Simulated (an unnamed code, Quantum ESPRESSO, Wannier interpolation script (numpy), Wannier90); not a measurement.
# 2H TaSSe monolayer: intrinsic spin Hall effect, part 2 of 3

Wanted: a Wannier model of 2H TaSSe monolayer with spin–orbit coupling and its spin Hall conductivity.

Quantum ESPRESSO and Wannier90; PBE, plane waves, spinors with spin–orbit coupling; Wannier interpolation.

So far. Step 4 (Self-consistent run): The run, held to time reversal, converged; its Fermi energy lies at 0.44 eV on this program's zero.

### 8. Wannier90

Level of this step: PBE plane-wave DFT on spinors with spin-orbit coupling, PseudoDojo norm-conserving fully relativistic potentials; Wannier functions (Wannier90).

The subspace is chosen for smoothness across the zone with the frozen states kept; with no localisation steps the functions are the projections of the trial orbitals on that subspace.

Input file w.win:

```
num_wann = 28
num_bands = 94
exclude_bands = 1-18
dis_win_max = 21.7
dis_froz_max = 3.44
dis_num_iter = 40
dis_conv_tol = 1e-7
dis_mix_ratio = 0.8
num_iter = 0
conv_tol = 1e-6
conv_window = 4
num_print_cycles = 50
guiding_centres = true
spinors = true
spn_formatted = true
write_u_matrices = true
begin projections
f=-0.000000,-0.000000,0.504367:s;d
f=0.333333,0.666667,0.594861:s;p
f=0.333333,0.666667,0.400772:s;p
end projections
begin unit_cell_cart
ang
 3.40700544 -0.00000000 0.00000000
 -1.70350272 2.95055326 -0.00000000
 0.00000000 0.00000000 16.66000000
end unit_cell_cart
begin atoms_frac
Ta -0.00000000 -0.00000000 0.50436653
S 0.33333333 0.66666667 0.59486148
Se 0.33333333 0.66666667 0.40077199
end atoms_frac
mp_grid = 5 5 1
begin kpoints
 0.0000000000 0.0000000000 0.0000000000
 0.0000000000 0.2000000000 0.0000000000
 0.0000000000 0.4000000000 0.0000000000
 ... (the rest of the uniform mesh)
end kpoints
```

Launch:

```sh
$ OMP_NUM_THREADS=1 mpirun -n 4 wannier90.x w > wannier90.out
```

The program printed:

```text
[excerpt: banners, tables of k-points and intermediate centres left out]
                                    SYSTEM
                                    ------
                              Lattice Vectors (Ang)
                    a_1     3.407005  -0.000000   0.000000
                    a_2    -1.703503   2.950553  -0.000000
                    a_3     0.000000   0.000000  16.660000
                   Unit Cell Volume:     167.47550  (Ang^3)
                        Reciprocal-Space Vectors (Ang^-1)
                    b_1     1.844196   1.064747  -0.000000
                    b_2     0.000000   2.129494  -0.000000
                    b_3     0.000000   0.000000   0.377142
 *----------------------------------------------------------------------------*
 |   Site       Fractional Coordinate          Cartesian Coordinate (Ang)     |
 +----------------------------------------------------------------------------+
 | ta   1   0.00000   0.00000   0.50437   |    0.00000   0.00000   8.40275    |
 | s    1   0.33333   0.66667   0.59486   |   -0.00000   1.96704   9.91039    |
 | se   1   0.33333   0.66667   0.40077   |   -0.00000   1.96704   6.67686    |
 *----------------------------------------------------------------------------*
                                ------------
[... cut ...]
  WF centre and spread   10  ( -0.000001, -0.150256,  8.417643 )     1.70189420
  WF centre and spread   11  ( -0.000001,  0.150653,  8.417643 )     1.70207899
  WF centre and spread   12  ( -0.000001,  0.150653,  8.417643 )     1.70207899
  WF centre and spread   13  ( -0.000016,  1.967045,  9.877402 )     1.24630433
  WF centre and spread   14  ( -0.000016,  1.967045,  9.877402 )     1.24630433
  WF centre and spread   15  ( -0.000001,  1.967036,  9.813593 )     1.92346845
  WF centre and spread   16  ( -0.000001,  1.967036,  9.813593 )     1.92346845
  WF centre and spread   17  (  0.000016,  2.052711,  9.746787 )     1.77561630
  WF centre and spread   18  (  0.000016,  2.052711,  9.746787 )     1.77561630
  WF centre and spread   19  ( -0.000001,  1.878482,  9.746787 )     1.77570355
  WF centre and spread   20  ( -0.000001,  1.878482,  9.746787 )     1.77570355
  WF centre and spread   21  ( -0.000016,  1.967045,  6.683583 )     1.03639761
  WF centre and spread   22  ( -0.000016,  1.967045,  6.683583 )     1.03639761
  WF centre and spread   23  ( -0.000003,  1.967037,  6.629438 )     1.68436986
  WF centre and spread   24  ( -0.000003,  1.967037,  6.629438 )     1.68436986
  WF centre and spread   25  (  0.000014,  1.918379,  6.612831 )     1.53447350
  WF centre and spread   26  (  0.000014,  1.918379,  6.612831 )     1.53447350
  WF centre and spread   27  ( -0.000001,  2.017099,  6.612830 )     1.53450359
  WF centre and spread   28  ( -0.000001,  2.017099,  6.612830 )     1.53450359
  Sum of centres and spreads ( -0.000064, 31.469497,230.352746 )    46.03325720
         Spreads (Ang^2)       Omega I      =    32.496602864
        ================       Omega D      =     0.096371182
                               Omega OD     =    13.440283188
    Final Spread (Ang^2)       Omega Total  =    46.033257234
 Writing checkpoint file w.chk... done
 *---------------------------------------------------------------------------*
 |                               PLOTTING                                    |
 *---------------------------------------------------------------------------*
 *===========================================================================*
 *===========================================================================*
 All done: wannier90 exiting
```

Wannier90's subspace iteration was stopped at its cap, which is common practice; the check of the interpolation is the first test of the model.

Read from the output:

- gauge-invariant spread: 32.50 Å²
- diagonal spread: 0.09637 Å²
- off-diagonal spread: 13.44 Å²
- total spread: 46.03 Å²

### 9. Check of the interpolation

Before any sum the model is held against the path.

Input file w.win:

```
(the same file with)
geninterp = true
```

Launch:

```sh
$ OMP_NUM_THREADS=1 postw90.x w > geninterp.out
```

The program printed:

```text
[excerpt: banners, tables of k-points and intermediate centres left out]
                                    SYSTEM
                                    ------
                              Lattice Vectors (Ang)
                    a_1     3.407005  -0.000000   0.000000
                    a_2    -1.703503   2.950553  -0.000000
                    a_3     0.000000   0.000000  16.660000
                   Unit Cell Volume:     167.47550  (Ang^3)
                        Reciprocal-Space Vectors (Ang^-1)
                    b_1     1.844196   1.064747  -0.000000
                    b_2     0.000000   2.129494  -0.000000
                    b_3     0.000000   0.000000   0.377142
 *----------------------------------------------------------------------------*
 |   Site       Fractional Coordinate          Cartesian Coordinate (Ang)     |
 +----------------------------------------------------------------------------+
 | ta   1   0.00000   0.00000   0.50437   |    0.00000   0.00000   8.40275    |
 | s    1   0.33333   0.66667   0.59486   |   -0.00000   1.96704   9.91039    |
 | se   1   0.33333   0.66667   0.40077   |   -0.00000   1.96704   6.67686    |
 *----------------------------------------------------------------------------*
 *-------------------------------- POSTW90 -----------------------------------*
 |  Number of Wannier Functions               :                28             |
 |  Number of electrons per state             :                 1             |
 |  Scissor shift applied to conduction bands :             0.000             |
 |  Number of valence bands                   :       not defined             |
 |  Fermi energy (eV)                         :             0.000             |
 |  Output verbosity (1=low, 5=high)          :                 1             |
[... cut ...]
 *----------------------------------------------------------------------------*
 *----------------------------------------------------------------------------*
 *------------------------Generic Band Interpolation--------------------------*
 |  Compute Properties at given k-points      :                 T             |
 |  Calculate band gradients                  :                 F             |
 |  Write data into a single file             :                 T             |
 *----------------------------------------------------------------------------*
 *---------------------------------- K-MESH ----------------------------------*
 +----------------------------------------------------------------------------+
 |                    Distance to Nearest-Neighbour Shells                    |
 |                    ------------------------------------                    |
 |          Shell             Distance (Ang^-1)          Multiplicity         |
 |          -----             -----------------          ------------         |
 +----------------------------------------------------------------------------+
 | The b-vectors are chosen automatically                                     |
 | The following shells are used:                       1,  2                 |
 +----------------------------------------------------------------------------+
 |                        Shell   # Nearest-Neighbours                        |
 |                        -----   --------------------                        |
 |                          1               2                                 |
 |                          2               6                                 |
 +----------------------------------------------------------------------------+
 | Completeness relation is fully satisfied [Eq. (B1), PRB 56, 12847 (1997)]  |
 +----------------------------------------------------------------------------+
 |                  b_k Vectors (Ang^-1) and Weights (Ang^2)                  |
 |                  ----------------------------------------                  |
 |            No.         b_k(x)      b_k(y)      b_k(z)        w_b           |
 |            ---        --------------------------------     --------        |
 +----------------------------------------------------------------------------+
 |                           b_k Directions (Ang^-1)                          |
 |                           -----------------------                          |
 |            No.           x           y           z                         |
 |            ---        --------------------------------                     |
 +----------------------------------------------------------------------------+
 Reading restart information from file w.chk :
 written on   at 22:23:41 ... done
 *---------------------------------------------------------------------------*
 |                      Generic Band Interpolation routines                  |
 *---------------------------------------------------------------------------*
 |                                All done.                                  |
 *---------------------------------------------------------------------------*
 *===========================================================================*
 *===========================================================================*
 All done: postw90 exiting
```

Wannier model against the run's bands. Electronic bands along the path, in eV, zero at the Fermi level; # counts the bands kept:

```tsv
point	#9	#10	#11	#12	#13	#14	#15	#16
Γ	-1.03	-1.03	-0.84	-0.84	0.92	0.92	3.24	3.24
halfway	-1.52	-1.47	-1.25	-1.22	-0.04	-0.01	2.58	2.83
M	-1.64	-1.64	-0.99	-0.99	-0.22	-0.22	3.24	3.24
halfway	-2.49	-2.26	-1.62	-1.61	0.04	0.32	2.76	2.93
K	-2.89	-2.71	-1.77	-1.72	0.42	0.79	2.11	2.14
halfway	-1.94	-1.77	-1.16	-1.00	-0.13	0.04	2.38	2.54
Γ	-1.03	-1.03	-0.84	-0.84	0.92	0.92	3.24	3.24
```

The same for DFT:

```tsv
point	#9	#10	#11	#12	#13	#14	#15	#16
Γ	-1.03	-1.03	-0.84	-0.84	0.92	0.92	3.04	3.04
M	-1.63	-1.63	-1.04	-1.04	-0.31	-0.31	3.19	3.19
K	-2.87	-2.71	-1.79	-1.74	0.42	0.79	2.14	2.15
Γ	-1.03	-1.03	-0.84	-0.84	0.92	0.92	3.04	3.04
```

This step gave:

| Property | Result |
| --- | --- |
| miss along the path near the Fermi energy, r.m.s. | 0.0268 eV |
| miss along the path near the Fermi energy, largest | 0.0901 eV |

### 10. Sums over the zone

Now the model is summed over the zone. Several meshes show the convergence; the finer ones use the symmetry of the state to skip equivalent points.

A script takes Wannier90's subspace and gauge as they are, with no iterations of its own, and reads the exact spin matrices. Pairs of states closer than 0.02 eV are damped in the spin and orbital sums (the key broadening serves the optics alone). Meshes are rounded to multiples of the Wannier mesh, and the results are averaged over the point group, which imposes its zeros and equalities. The cell holds 16.7 Å along the normal, vacuum included. Logs give S/cm of that cell; tables and results give the sheet's conductance, and components with a current or field along the normal have no meaning.

Input file berry.in:

```
seed = w
model = wannier90
reduce_mesh = true
fermi_energy = 0.43900
temperature = 100
threads = 4
electrons = 17
meshes = 55 55 1  120 120 1  175 175 1
outer_window = -13.83 21.7
frozen_window = -13.83 3.44
broadening = 0.05
plane = -0.5 -0.5 -0.0  1 0 0  0 1 0
plane_points = 61
node_window = 0.2
node_mesh = 14
```

Launch:

```sh
$ python berry.py berry.in
```

The program printed:

```text
Wannier interpolation of Berry-phase quantities

 bands 94, functions 28, k-points 25 (5 5 1), neighbours 8
 states in the outer window: 76 to 92; frozen: 18 to 21
 subspace: Omega_I = 32.4966 A^2 [...]; least singular value of the projections 2.31e-01; [...]; share on the trial orbitals 0.9297
 total spread 46.0333 A^2
   n      centre (A)                     spread (A^2)
   1    0.0000    0.0000    7.6904     2.4822
   2    0.0000    0.0000    7.6904     2.4822
   3    0.0000    0.0000    8.3629     1.7745
   4    0.0000    0.0000    8.3629     1.7745
   5    0.0000    0.0274    8.2823     1.4225
   6    0.0000    0.0274    8.2823     1.4225
[...]
sums are averaged over 12 operations of the point group (6 with time reversal)
 Fermi level of the model for 17 electrons at 100 K: 0.4431 eV (+4 meV from the typed one)
 model ready after 1 s

 anomalous Hall conductivity at the Fermi level (S/cm)
   mesh            T = 0: yz          zx          xy    |  T: yz          zx          xy       seconds   points summed
   55   55    1          0.0         0.0         0.0  |         0.0         0.0         0.0       1.0      3025
  120  120    1          0.0         0.0         0.0  |         0.0         0.0         0.0       0.6      1525
  175  175    1          0.0         0.0         0.0  |         0.0         0.0         0.0       1.0      3000
 mesh 55 55 1: spin Hall z:xy x:yz y:zx     -28.5      11.5       9.5; orbital     195.0     -10.6     125.1; Nernst   0.000   0.000   0.000
 mesh 120 120 1: spin Hall z:xy x:yz y:zx     -38.5      11.7       8.6; orbital     194.3     -10.0     128.0; Nernst   0.000   0.000   0.000
 mesh 175 175 1: spin Hall z:xy x:yz y:zx     -37.4      11.6       8.7; orbital     194.0     -10.0     128.1; Nernst   0.000   0.000   0.000
 largest part removed by the averaging on the shifted mesh 55 55 1 (noise of model and mesh): ahc 0, shc 30, ohc 4

 at the Fermi level, T = 100 K: states below 17.001, density of states 3.108 /eV a cell
[...]
plasma energies xx yy zz (eV):    2.082    2.082    0.000
[...]
spin Hall conductivity ((hbar/e) S/cm); rows current, columns field
   x        63.0        0.0        0.0
             0.0      -63.0       11.6
             0.0       -8.7        0.0
   y         0.0      -63.0      -11.6
           -63.0        0.0        0.0
             8.7        0.0        0.0
   z         0.0      -37.4        0.0
            37.4        0.0        0.0
             0.0        0.0        0.0
 orbital (atom-centred) Hall conductivity ((hbar/e) S/cm); rows current, columns field
   x        53.4        0.0        0.0
             0.0      -53.4      -10.0
             0.0     -128.1        0.0
   y         0.0      -53.4       10.0
           -53.4        0.0        0.0
           128.1        0.0        0.0
   z         0.0      194.0        0.0
          -194.0        0.0        0.0
             0.0        0.0        0.0
 Berry curvature dipole D_ab:   0.0000   0.0013   0.0000  -0.0013   0.0000   0.0000   0.0000   0.0000   0.0000

[...]
curvature map on 61 x 61 points: largest |Omega| x y z (A^2)        1.4        1.5        9.0

 touching points of neighbouring bands within 0.2 eV: 0 found (0 s; the search isn't exhaustive)
    k (fractional)              lower band  E-EF (eV)  Chern number

 done after 5 s
```

The job ended after 5.6 s (4 threads; peak memory 0.19 GiB; 14 s of CPU time).

The model follows the run's bands within 1.5 eV of the Fermi energy to 27 meV r.m.s. and 90 meV at worst, inside the 50 and 400 meV that were set as limits.

On the meshes from coarse to fine the spin Hall component z:xy at 100 K reads -0.123, -0.166 and -0.161 (hbar/e) e²/h. The last step changes it by about 3 %.

T = 100 K, mesh [175, 175, 1]. Spin Hall conductivity, z:xy against shift of the Fermi energy, zero at the neutral filling:

```tsv
shift of the Fermi energy (eV)	spin Hall conductivity, z:xy ((hbar/e) e²/h)
-1.50	-0.622
-1.35	-0.09
-1.20	-0.197
-1.05	0.75
-0.95	0.577
-0.80	0.031
-0.65	0.031
-0.50	0.031
-0.35	-0.027
-0.20	-0.12
-0.05	-0.186
0.00	-0.161
0.05	-0.124
0.20	-0.067
0.35	-0.093
0.50	-0.048
0.65	0.079
0.80	0.213
0.95	0.032
1.05	0.028
1.20	0.028
1.35	0.028
1.50	0.028
```

The orbital current is built from atom-centred L of all projected shells; its size, and at times its sign, hang on that choice and on the model.

T = 100 K, mesh [175, 175, 1]. Table of orbital Hall conductivity, z:xy by shift of the Fermi energy, zero at the neutral filling:

```tsv
shift of the Fermi energy (eV)	orbital Hall conductivity, z:xy ((hbar/e) e²/h)
-1.50	1.07
-1.35	1.44
-1.20	0.31
-1.05	-1.10
-0.95	-0.552
-0.80	-0.148
-0.65	-0.148
-0.50	-0.147
-0.35	0.232
-0.20	0.621
-0.05	0.79
0.00	0.834
0.05	0.882
0.20	1.06
0.35	1.28
0.50	1.46
0.65	1.61
0.80	1.79
0.95	1.78
1.05	1.78
1.20	1.78
1.35	1.78
1.50	1.78
```

(Part 2 of 3 ends here.)

[Logs and program files are shortened in this print: banners, set-up blocks, solver, clock and traceback lines can be left out without a mark of their own.]

[Logs are printed without paths, hosts, clocks, repeated set-up lines and the standing remarks that a program may print on its own settings, such as how far it seeks lower states.]

[Hosts, paths, dates, database ids (printed as entryN), source tags and the programs' standing remarks are cut or masked in the printed files.]

[Where a cell is said to come from a database of computed structures, the database is the Materials Project.]

[Lattice constants of own cells that a recipe calls measured were typed without a cited source.]

[This study's Quantum ESPRESSO runs used version 7.5.]
